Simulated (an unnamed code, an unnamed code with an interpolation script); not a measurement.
**La2O3 (P-3m1): what limits a Wannier interpolation of GW**

How do the Wannier model and the GW settings move the interpolated bands of La2O3 (P-3m1)?

Method: maximally localised Wannier functions, LDA, plane waves, PAW; PAW set soft_1, in the unnamed code.

### 1. Set-up

The structure is trigonal, space group P-3m1 (No. 164). The conventional cell has a = 3.931 Å, b = 3.931 Å, c = 6.112 Å, α = 90.00°, β = 90.00°, γ = 120.00°. Nearest to La lie 7 O at 2.36 to 2.72 Å. Nearest to O lie 4 La at 2.36 to 2.44 Å. Nearest to O lie 6 La at 2.72 Å. Farther neighbours and most contacts between anions are not listed.

The cell and positions are those that the Materials Project relaxed with its own functionals (PBE, PBE+U or r2SCAN), kept fixed. Spin-orbit coupling is left out unless a step names it.

### 2. Wannier model on 12×12×8

Localised functions give a small Hamiltonian that interpolates between mesh points at no cost.

input.yaml

```yaml
crystal:
  lattice:
    - [3.93077788, 0.0, 0.0]
    - [-1.96538894, 3.4041535, 0.0]
    - [0.0, 0.0, 6.11195352]
  atoms:
    - { symbol: La, position: [0.66666667, 0.33333333, 0.75376432] }
    - { symbol: La, position: [0.33333333, 0.66666667, 0.24623568] }
    - { symbol: O, position: [0.66666667, 0.33333333, 0.35410935] }
    - { symbol: O, position: [0.33333333, 0.66666667, 0.64589065] }
    - { symbol: O, position: [0.0, 0.0, 0.0] }
kpoints:
  mp_grid: { grid: [6, 6, 4] }
hamiltonian:
  xc: lda
  pseudopotentials: { kind: paw, paw: { folder: soft_1 }, xc_functional: pbe }
scf:
  occupations: { method: fixed }
  n_extra_bands: 43
output:
  wannier:
    kmesh: [12, 12, 8]
    projections: [{ species: La, l: f, shell: 4 }, { species: O, l: p, shell: 2 }]
    minimise: true
    write_hr: true
    seedname: w
    conv_tol: 1.0e-06
    max_iter: 20000
    stability_check: false
    disentanglement:
      window: [6.05, 17.69]
      frozen_window: [6.05, 14.69]
      conv_tol: 1.0e-08
```

Run with:

```console
$ dft run input.yaml --threads 3 --pin off --max-ram 92160MiB --backend cuda --events-out ev --progress --plain --runs-dir out --devices 1 --max-vram 13GiB
```

Numbers of over 12 decimals in the logs are rounded to 6 here.

The program printed:

```text
La: projections on atomic orbitals take those of the free atom [Kr 4d10] 4f0 5s2 5p6 5d1 6s2, of charge +0.00 (hamiltonian.pseudopotentials.projection_atoms); the dataset's partial waves leave at most 1.9e-5 of an orbital's norm unspanned inside its sphere
scf.n_extra_bands = 43 over 20 filled bands (N_el = 40.0): the run solves 63 bands
GPUs: using 1 of 1 available (devices: 1).
Engine: dft, x86_64-unknown-linux-gnu
Pseudopotentials: kind: paw
Pseudopotential: La, paw, valence charge 11, recommended cutoff 420 eV (normal), soft_1/La.paw
Pseudopotential: O, paw, valence charge 6, recommended cutoff 420 eV (normal), soft_1/O.paw
Functional definition: SPW92
  exchange = slater_x
  correlation = pw_c
device memory: the entry about to start is reckoned to put 1.7 GiB on a device that reports 32.7 GiB free (of which the cap on the GPU budget leaves the run 13.0 GiB)
GPU FFT provider: cuFFT
GPU libraries: cuBLAS 13.8.2, cuFFT 12.4.0, cuSOLVER 12.3.4
Crystal: 5 atoms, lattice volume = 81.784 Å³
Basis set: ecut = 420 eV, 1641 PW (Γ)
Bands: 63, of which v1, the nominal top of the filled ones, is band 20 counted from 1 (19 counted from 0)
Symmetry: 12 space group operations
Space group: P-3m1 (ITA 164), of the structure as read, at distance tolerance 4.3e-5 Å
k-points: 24 of 144
Non-local potential: La, projectors of the file, l = 0: 3, l = 1: 2, l = 2: 2, l = 3: 3
Non-local potential: O, projectors of the file, l = 0: 2, l = 1: 2, l = 2: 1
PAW form: soft (Blöchl's): semilocal exchange-correlation on the pseudo side does not see the compensation charge
PAW frozen core: La, regenerated for the run's functional, and the local potential with it (the file was generated under x = pbe(κ = 0.804, μ = 0.219515), c = pbe(β = 0.066725))
PAW frozen core: O, regenerated for the run's functional, and the local potential with it (the file was generated under x = pbe(κ = 0.804, μ = 0.219515), c = pbe(β = 0.066725))
PAW one-centre angular grid: La, 590 points (default); XC on 64 Gauss nodes
PAW one-centre angular grid: O, 110 points (default); XC on 64 Gauss nodes
Initial density: superposition of atomic densities (chi_scale 0.1, normalization cell, long waves kept (reshape's long-wave potential 0.03 eV rms))
Initial wavefunctions: pseudopotential atomic-orbital guess
GPU buffer pool allocated for 32805 grid points (all kernels)
GPU transforms: local potential and band sums: pruned to the plane-wave sphere, on 25×27×45
Functional: x = slater, c = lda
SCF iter   1: F=—  HF=-13829.050307 eV  |F-HF|=—  |Δ(HF+E_count)|=         —  Δρ=7.46e-2  dr2=4.25e0  ethr=3.10e-3  ⟨swp⟩=4.0  Hψ=5066  notcnv=0  defer=858
[...]
E_local      = -1498.133425  (includes V_loc(G=0)·N_el)
  E_nonlocal   = 344.483105
  E_hartree    = 553.126411
  E_xc         = -497.709785
  E_vxc        = -564.780979  (∫ρ·V_xc dr)
  E_paw        = -10942.731974  (= ΣΔE_a)
  E_vpaw       = -285.550433  (= ΣTr[D̂ρ^β])
  E_aug_tail   = 0.002303  (compensation charges beyond the density's cutoff)
  E_ewald      = -2664.442447
  E_core_change = 0.934417  (= ΣΔE_core)
  E_smearing   = -0.000000  (= −TS)
  E_closure    = -0.000000  (closes the sum)
  Σ components = -13828.230927   (vs F -13828.230927, Δ=0.00e0)
--- Band table (eV; the first three rows and the last of 24) ---
  k-point 0: bands = [... 16 lower, 7.5463, 8.8575, 8.8575, 9.1280, 13.3816, 13.7576, 13.7576, 14.2845, ... 39 higher]
  k-point 1: bands = [... 16 lower, 7.9272, 8.8177, 8.9041, 8.9041, 13.5496, 13.8233, 13.8233, 14.3230, ... 39 higher]
  k-point 2: bands = [... 16 lower, 8.2230, 8.4239, 8.9573, 8.9573, 13.8056, 13.8832, 13.8832, 14.1016, ... 39 higher]
  k-point 23: bands = [... 16 lower, 8.6652, 8.9705, 8.9705, 9.0453, 13.3755, 14.0018, 14.0709, 14.0709, ... 39 higher]
Wannier search: line search 1 of at most 20000: gauge-dependent spread (as the search counts it) 10.5749930 Å², largest recent change 7.2e-1 Å² against conv_tol 1.0e-6 Å², 0 stops escaped
Wannier search: line search 100 of at most 20000: gauge-dependent spread (as the search counts it) 8.3579463 Å², largest recent change 1.3e-3 Å² against conv_tol 1.0e-6 Å², 0 stops escaped
Wannier search: line search 200 of at most 20000: gauge-dependent spread (as the search counts it) 8.3133897 Å², largest recent change 1.7e-4 Å² against conv_tol 1.0e-6 Å², 0 stops escaped
Wannier search: line search 300 of at most 20000: gauge-dependent spread (as the search counts it) 8.2993166 Å², largest recent change 1.6e-4 Å² against conv_tol 1.0e-6 Å², 0 stops escaped
Wannier search: line search 400 of at most 20000: gauge-dependent spread (as the search counts it) 8.2816118 Å², largest recent change 2.2e-4 Å² against conv_tol 1.0e-6 Å², 0 stops escaped
Wannier search: line search 500 of at most 20000: gauge-dependent spread (as the search counts it) 8.2571964 Å², largest recent change 2.8e-4 Å² against conv_tol 1.0e-6 Å², 0 stops escaped
Wannier search: line search 600 of at most 20000: gauge-dependent spread (as the search counts it) 8.2261170 Å², largest recent change 3.7e-4 Å² against conv_tol 1.0e-6 Å², 0 stops escaped
Wannier search: line search 700 of at most 20000: gauge-dependent spread (as the search counts it) 8.1903195 Å², largest recent change 4.0e-4 Å² against conv_tol 1.0e-6 Å², 0 stops escaped
[...]
Wannier search: line search 1900 of at most 20000: gauge-dependent spread (as the search counts it) 7.9603986 Å², largest recent change 8.9e-6 Å² against conv_tol 1.0e-6 Å², 0 stops escaped
Wannier search: line search 2000 of at most 20000: gauge-dependent spread (as the search counts it) 7.9597754 Å², largest recent change 4.8e-6 Å² against conv_tol 1.0e-6 Å², 0 stops escaped
Wannier search: line search 2100 of at most 20000: gauge-dependent spread (as the search counts it) 7.9594077 Å², largest recent change 3.4e-6 Å² against conv_tol 1.0e-6 Å², 0 stops escaped
Wannier search: line search 2200 of at most 20000: gauge-dependent spread (as the search counts it) 7.9590855 Å², largest recent change 2.9e-6 Å² against conv_tol 1.0e-6 Å², 0 stops escaped
[key lines of the parts left out:]
SCF converged after 9 iterations
Free energy (F): -13828.230927 eV
Fermi energy:    9.250797 eV
```

The job ended after 1.8 min (1 × NVIDIA H100 80GB HBM3 (shared by 6 runs) with 3 threads of AMD EPYC 7R13 (Zen 3), shared host; peak memory 1.8 GiB).

The column dr2 measures how far the density is from self-consistency, as an energy; F and HF (Harris–Foulkes) agree once it is small.

This step gave:

```
gauge-invariant spread     : 41.76 Å²
diagonal spread            : 0.4453 Å²
off-diagonal spread        : 7.514 Å²
total spread               : 49.72 Å²
least projectability       : 0.07467
localisation steps         : 2212
disentanglement steps      : 312
r.m.s. interpolation error : 6.96e-4 eV
r.m.s. error near the gap  : 7.60e-4 eV
```

Near the gap the model misses directly solved bands by 0.8 meV r.m.s. and by 9 meV at most in the window tested. This tests the starting bands, not the corrections carried with them.

### 3. Wannier model on 6×6×4

input.yaml, as its differences from that of step 2:

```diff
@@ -21,3 +21,3 @@
   wannier:
-    kmesh: [12, 12, 8]
+    kmesh: [6, 6, 4]
     projections: [{ species: La, l: f, shell: 4 }, { species: O, l: p, shell: 2 }]
```

The program printed:

```text
[...]
GPUs: using 1 of 1 available (devices: 1).
[...]
GPU FFT provider: cuFFT
GPU libraries: cuBLAS 13.8.2, cuFFT 12.4.0, cuSOLVER 12.3.4
Crystal: 5 atoms, lattice volume = 81.784 Å³
Basis set: ecut = 420 eV, 1641 PW (Γ)
Bands: 63, of which v1, the nominal top of the filled ones, is band 20 counted from 1 (19 counted from 0)
Symmetry: 12 space group operations
[...]
k-points: 24 of 144
[...]
GPU buffer pool allocated for 32805 grid points (all kernels)
[...]
SCF iter   1: F=—  HF=-13829.050307 eV  |F-HF|=—  |Δ(HF+E_count)|=         —  Δρ=7.46e-2  dr2=4.25e0  ethr=3.10e-3  ⟨swp⟩=4.0  Hψ=5066  notcnv=0  defer=858
[...]
SCF iter   9: F=-13828.230927 eV  HF=-13828.230927 eV  |F-HF|=6.22e-8  |Δ(HF+E_count)|=   4.34e-7  Δρ=9.62e-6  dr2=8.01e-8  ethr=2.50e-10  ⟨swp⟩=12.5  Hψ=12596  notcnv=0
SCF 1 converged in 9 iterations: F = -13828.230927 eV  dr2 = 8.01e-8
[...]
NSCF: frozen V_eff on 24 k-points, pencils in batches of 32, up to order 252
[...]
SCF converged after 9 iterations
Free energy (F): -13828.230927 eV
[...]
Internal energy: -13828.230927 eV  (E = F + TS)
E sigma→0 (E₀):  -13828.230927 eV
Fermi energy:    9.250797 eV
[...]
--- Band table (eV; the first three rows and the last of 24) ---
  k-point 0: bands = [... 16 lower, 7.5463, 8.8575, 8.8575, 9.1280, 13.3816, 13.7576, 13.7576, 14.2845, ... 39 higher]
  k-point 1: bands = [... 16 lower, 7.9272, 8.8177, 8.9041, 8.9041, 13.5496, 13.8233, 13.8233, 14.3230, ... 39 higher]
  k-point 2: bands = [... 16 lower, 8.2230, 8.4239, 8.9573, 8.9573, 13.8056, 13.8832, 13.8832, 14.1016, ... 39 higher]
  k-point 23: bands = [... 16 lower, 8.6652, 8.9705, 8.9705, 9.0453, 13.3755, 14.0018, 14.0709, 14.0709, ... 39 higher]
[...]
```

The job ended after 19 s (1 × NVIDIA H100 80GB HBM3 (shared by 6 runs) with 3 threads; peak memory 1 GiB).

Numbers from this step:

```
gauge-invariant spread     : 37.58 Å²
diagonal spread            : 0.3712 Å²
off-diagonal spread        : 6.707 Å²
total spread               : 44.66 Å²
least projectability       : 0.1697
localisation steps         : 775
disentanglement steps      : 91
r.m.s. interpolation error : 0.004067 eV
r.m.s. error near the gap  : 0.004438 eV
```

Near the gap the model misses directly solved bands by 4.4 meV r.m.s. and by 39 meV at most in the window tested. This tests the starting bands, not the corrections carried with them.

Frozen up to 5.43 eV; above it the model need not follow the bands. Electronic bands along the path, in eV, zero at the valence-band top; v1 is the highest filled band, c1 the lowest empty one:

| point | v4 | v3 | v2 | v1 | c1 | c2 | c3 | c4 |
| --- | --- | --- | --- | --- | --- | --- | --- | --- |
| Γ | -1.70 | -0.39 | -0.39 | -0.12 | 4.13 | 4.51 | 4.51 | 5.03 |
| halfway | -1.01 | -0.89 | -0.38 | -0.23 | 4.12 | 4.57 | 4.83 | 5.15 |
| M | -0.73 | -0.64 | -0.42 | -0.30 | 3.75 | 4.59 | 5.05 | 5.10 |
| halfway | -0.82 | -0.67 | -0.48 | -0.31 | 3.83 | 4.51 | 4.90 | 4.98 |
| K | -0.84 | -0.84 | -0.81 | -0.09 | 3.73 | 4.64 | 4.64 | 4.88 |
| halfway | -0.93 | -0.81 | -0.57 | -0.18 | 4.08 | 4.49 | 4.89 | 5.08 |
| Γ | -1.70 | -0.39 | -0.39 | -0.12 | 4.13 | 4.51 | 4.51 | 5.03 |
| halfway | -1.32 | -0.43 | -0.35 | -0.35 | 4.30 | 4.57 | 4.57 | 5.07 |
| A | -1.03 | -0.83 | -0.29 | -0.29 | 4.55 | 4.63 | 4.63 | 4.85 |
| halfway | -1.28 | -0.55 | -0.32 | -0.11 | 4.34 | 4.73 | 4.80 | 4.95 |
| L | -0.96 | -0.73 | -0.36 | 0.00 | 4.30 | 4.49 | 4.94 | 5.09 |
| halfway | -0.85 | -0.61 | -0.17 | -0.07 | 4.31 | 4.45 | 4.92 | 5.00 |
| H | -0.59 | -0.28 | -0.28 | -0.21 | 4.12 | 4.75 | 4.82 | 4.82 |
| halfway | -1.07 | -0.59 | -0.27 | -0.10 | 4.41 | 4.61 | 4.80 | 5.01 |
| A | -1.03 | -0.83 | -0.29 | -0.29 | 4.55 | 4.63 | 4.63 | 4.85 |
| jump to L | -0.96 | -0.73 | -0.36 | 0.00 | 4.30 | 4.49 | 4.94 | 5.09 |
| halfway | -0.85 | -0.56 | -0.38 | -0.20 | 3.98 | 4.59 | 4.99 | 5.11 |
| M | -0.73 | -0.64 | -0.42 | -0.30 | 3.75 | 4.59 | 5.05 | 5.10 |
| jump to H | -0.59 | -0.28 | -0.28 | -0.21 | 4.12 | 4.75 | 4.82 | 4.82 |
| halfway | -0.71 | -0.49 | -0.49 | -0.14 | 3.90 | 4.75 | 4.75 | 4.84 |
| K | -0.84 | -0.84 | -0.81 | -0.09 | 3.73 | 4.64 | 4.64 | 4.88 |

The same for Kohn-Sham, solved directly:

```csv
point,v4,v3,v2,v1,c1,c2,c3,c4
Γ,-1.70,-0.39,-0.39,-0.12,4.13,4.51,4.51,5.03
M,-0.73,-0.64,-0.42,-0.30,3.75,4.59,5.05,5.10
K,-0.84,-0.84,-0.81,-0.09,3.73,4.64,4.64,4.88
Γ,-1.70,-0.39,-0.39,-0.12,4.13,4.51,4.51,5.03
A,-1.03,-0.83,-0.29,-0.29,4.55,4.63,4.63,4.85
L,-0.96,-0.73,-0.36,0.00,4.30,4.49,4.94,5.09
H,-0.59,-0.28,-0.28,-0.21,4.12,4.75,4.82,4.82
A,-1.03,-0.83,-0.29,-0.29,4.55,4.63,4.63,4.85
L,-0.96,-0.73,-0.36,0.00,4.30,4.49,4.94,5.09
M,-0.73,-0.64,-0.42,-0.30,3.75,4.59,5.05,5.10
H,-0.59,-0.28,-0.28,-0.21,4.12,4.75,4.82,4.82
K,-0.84,-0.84,-0.81,-0.09,3.73,4.64,4.64,4.88
```

### 4. A faulty Wannier input

input.yaml, as its differences from that of step 3:

```diff
@@ -31,3 +31,3 @@
       window: [6.05, 17.69]
-      frozen_window: [6.05, 14.69]
+      frozen_window: [6.05, 17.19]
       conv_tol: 1.0e-08
```

The program printed:

```text
La: projections on atomic orbitals take those of the free atom [Kr 4d10] 4f0 5s2 5p6 5d1 6s2, of charge +0.00 (hamiltonian.pseudopotentials.projection_atoms); the dataset's partial waves leave at most 1.9e-5 of an orbital's norm unspanned inside its sphere
scf.n_extra_bands = 43 over 20 filled bands (N_el = 40.0): the run solves 63 bands
GPUs: using 1 of 1 available (devices: 1).
Engine: dft, x86_64-unknown-linux-gnu
Pseudopotentials: kind: paw
Pseudopotential: La, paw, valence charge 11, recommended cutoff 420 eV (normal), soft_1/La.paw
Pseudopotential: O, paw, valence charge 6, recommended cutoff 420 eV (normal), soft_1/O.paw
Functional definition: SPW92
  exchange = slater_x
  correlation = pw_c
device memory: the entry about to start is reckoned to put 1.7 GiB on a device that reports 41.2 GiB free (of which the cap on the GPU budget leaves the run 13.0 GiB)
GPU FFT provider: cuFFT
GPU libraries: cuBLAS 13.8.2, cuFFT 12.4.0, cuSOLVER 12.3.4
Crystal: 5 atoms, lattice volume = 81.784 Å³
Basis set: ecut = 420 eV, 1641 PW (Γ)
Bands: 63, of which v1, the nominal top of the filled ones, is band 20 counted from 1 (19 counted from 0)
Symmetry: 12 space group operations
Space group: P-3m1 (ITA 164), of the structure as read, at distance tolerance 4.3e-5 Å
k-points: 24 of 144
Non-local potential: La, projectors of the file, l = 0: 3, l = 1: 2, l = 2: 2, l = 3: 3
Non-local potential: O, projectors of the file, l = 0: 2, l = 1: 2, l = 2: 1
PAW form: soft (Blöchl's): semilocal exchange-correlation on the pseudo side does not see the compensation charge
[...]
NSCF: frozen V_eff on 27 k-points, pencils in batches of 32, up to order 252
the Wannier pass solved 27 of the 144 points of its mesh, and has the states at the others by symmetry: states obtained by the crystal's operations at points that were solved too leave a residual of 1.93e-13 eV (read by the count's bands and the next), within 1.11e-5 eV
SCF converged after 9 iterations
Free energy (F): -13828.230927 eV
Harris-Foulkes:  -13828.230927 eV  (|F-HF|=6.22e-8)
Internal energy: -13828.230927 eV  (E = F + TS)
E sigma→0 (E₀):  -13828.230927 eV
Fermi energy:    9.250797 eV
--- Per-component energies (eV) ---
  E_band       = -21.481974
  E_kinetic    = 876.240468
  E_local      = -1498.133425  (includes V_loc(G=0)·N_el)
  E_nonlocal   = 344.483105
  E_hartree    = 553.126411
  E_xc         = -497.709785
  E_vxc        = -564.780979  (∫ρ·V_xc dr)
  E_paw        = -10942.731974  (= ΣΔE_a)
  E_vpaw       = -285.550433  (= ΣTr[D̂ρ^β])
  E_aug_tail   = 0.002303  (compensation charges beyond the density's cutoff)
  E_ewald      = -2664.442447
  E_core_change = 0.934417  (= ΣΔE_core)
  E_smearing   = -0.000000  (= −TS)
  E_closure    = -0.000000  (closes the sum)
  Σ components = -13828.230927   (vs F -13828.230927, Δ=0.00e0)
--- Band table (eV; the first three rows and the last of 24) ---
  k-point 0: bands = [... 16 lower, 7.5463, 8.8575, 8.8575, 9.1280, 13.3816, 13.7576, 13.7576, 14.2845, ... 39 higher]
  k-point 1: bands = [... 16 lower, 7.9272, 8.8177, 8.9041, 8.9041, 13.5496, 13.8233, 13.8233, 14.3230, ... 39 higher]
  k-point 2: bands = [... 16 lower, 8.2230, 8.4239, 8.9573, 8.9573, 13.8056, 13.8832, 13.8832, 14.1016, ... 39 higher]
  k-point 23: bands = [... 16 lower, 8.6652, 8.9705, 8.9705, 9.0453, 13.3755, 14.0018, 14.0709, 14.0709, ... 39 higher]
WARN: one of the run's output files is refused, and neither it nor the files that depend on it are written in full: <dir> frozen window holds 30 > num_wann = 23 bands at ik = 0 (ik counts from 0, the k-points of the .win, .mmn and .eig files from 1)
```

It took 11 s on 1 × NVIDIA H100 80GB HBM3 (shared by 6 runs) with 3 threads; peak memory 0.98 GiB.

The run ended with an error after its SCF cycle had converged; no result of it is taken.

The fault put into this input: a frozen window with more states than functions.

### 5. G0W0: 6×6×4 mesh, 375 empty bands, screening to 160 eV, PAW set soft_1 files

Now the one-shot GW correction: screening in the RPA, then the self-energy of the levels asked for.

This step: G0W0 on LDA, plane waves, PAW; PAW set soft_1.

input.yaml, the sections that differ from step 4:

```yaml
scf:
  occupations: { method: fixed }
gw:
  n_empty_bands: 375
  ecut_chi: 160.0
  qp_bands: [v9, c11]
  screening: { model: contour_deformation }
# crystal, kpoints, hamiltonian: as in step 4
# output: removed
```

The program printed:

```text
GPUs: using 1 of 1 available (devices: 1).
[...]
GPU FFT provider: cuFFT
GPU libraries: cuBLAS 13.8.2, cuFFT 12.4.0, cuSOLVER 12.3.4
Crystal: 5 atoms, lattice volume = 81.784 Å³
Basis set: ecut = 420 eV, 1641 PW (Γ)
Bands: 25, of which v1, the nominal top of the filled ones, is band 20 counted from 1 (19 counted from 0)
Symmetry: 12 space group operations
[...]
k-points: 24 of 144
[...]
23    21     13.3756   -11.5146    -5.5798   -19.0673  0.7868    15.4084    15.3485  root
[...]
23    28     14.5540   -20.2287   -10.5147   -34.4994  0.7090    19.0560    18.3099  root ?
    23    29     14.5540   -20.2287   -10.5147   -34.4994  0.7090    19.0560    18.3099  root ?
    23    30     14.6043   -20.4103   -10.5757   -34.7563  0.7081    19.1343    18.3745  root ?
    23    31     14.7539   -20.6646   -10.6307   -35.0383  0.7042    19.2689    18.4970  root ?
[key lines of the parts left out:]
SCF converged after 9 iterations
Free energy (F): -13828.230927 eV
Fermi energy:    9.250746 eV
```

Elapsed: 68 s, on 1 × NVIDIA H100 80GB HBM3 (shared by 6 runs) with 3 threads; peak memory 1.8 GiB.

The G0W0 gap on the mesh is 5.470 eV.

(Part 1 of 2 ends here.)

[Paths, hosts, dates, memory and timing lines, banners, echoed tables and standing remarks are left out of the program output.]

[Logs are printed without paths, hosts, clocks, repeated set-up lines and the standing remarks that a program may print on its own settings, such as how far it seeks lower states.]

[Runs of the session that timed out or met a known fault of the program may be left out.]

[Hosts, paths, dates, database ids (printed as entryN), source tags and the programs' standing remarks are cut or masked in the printed files.]
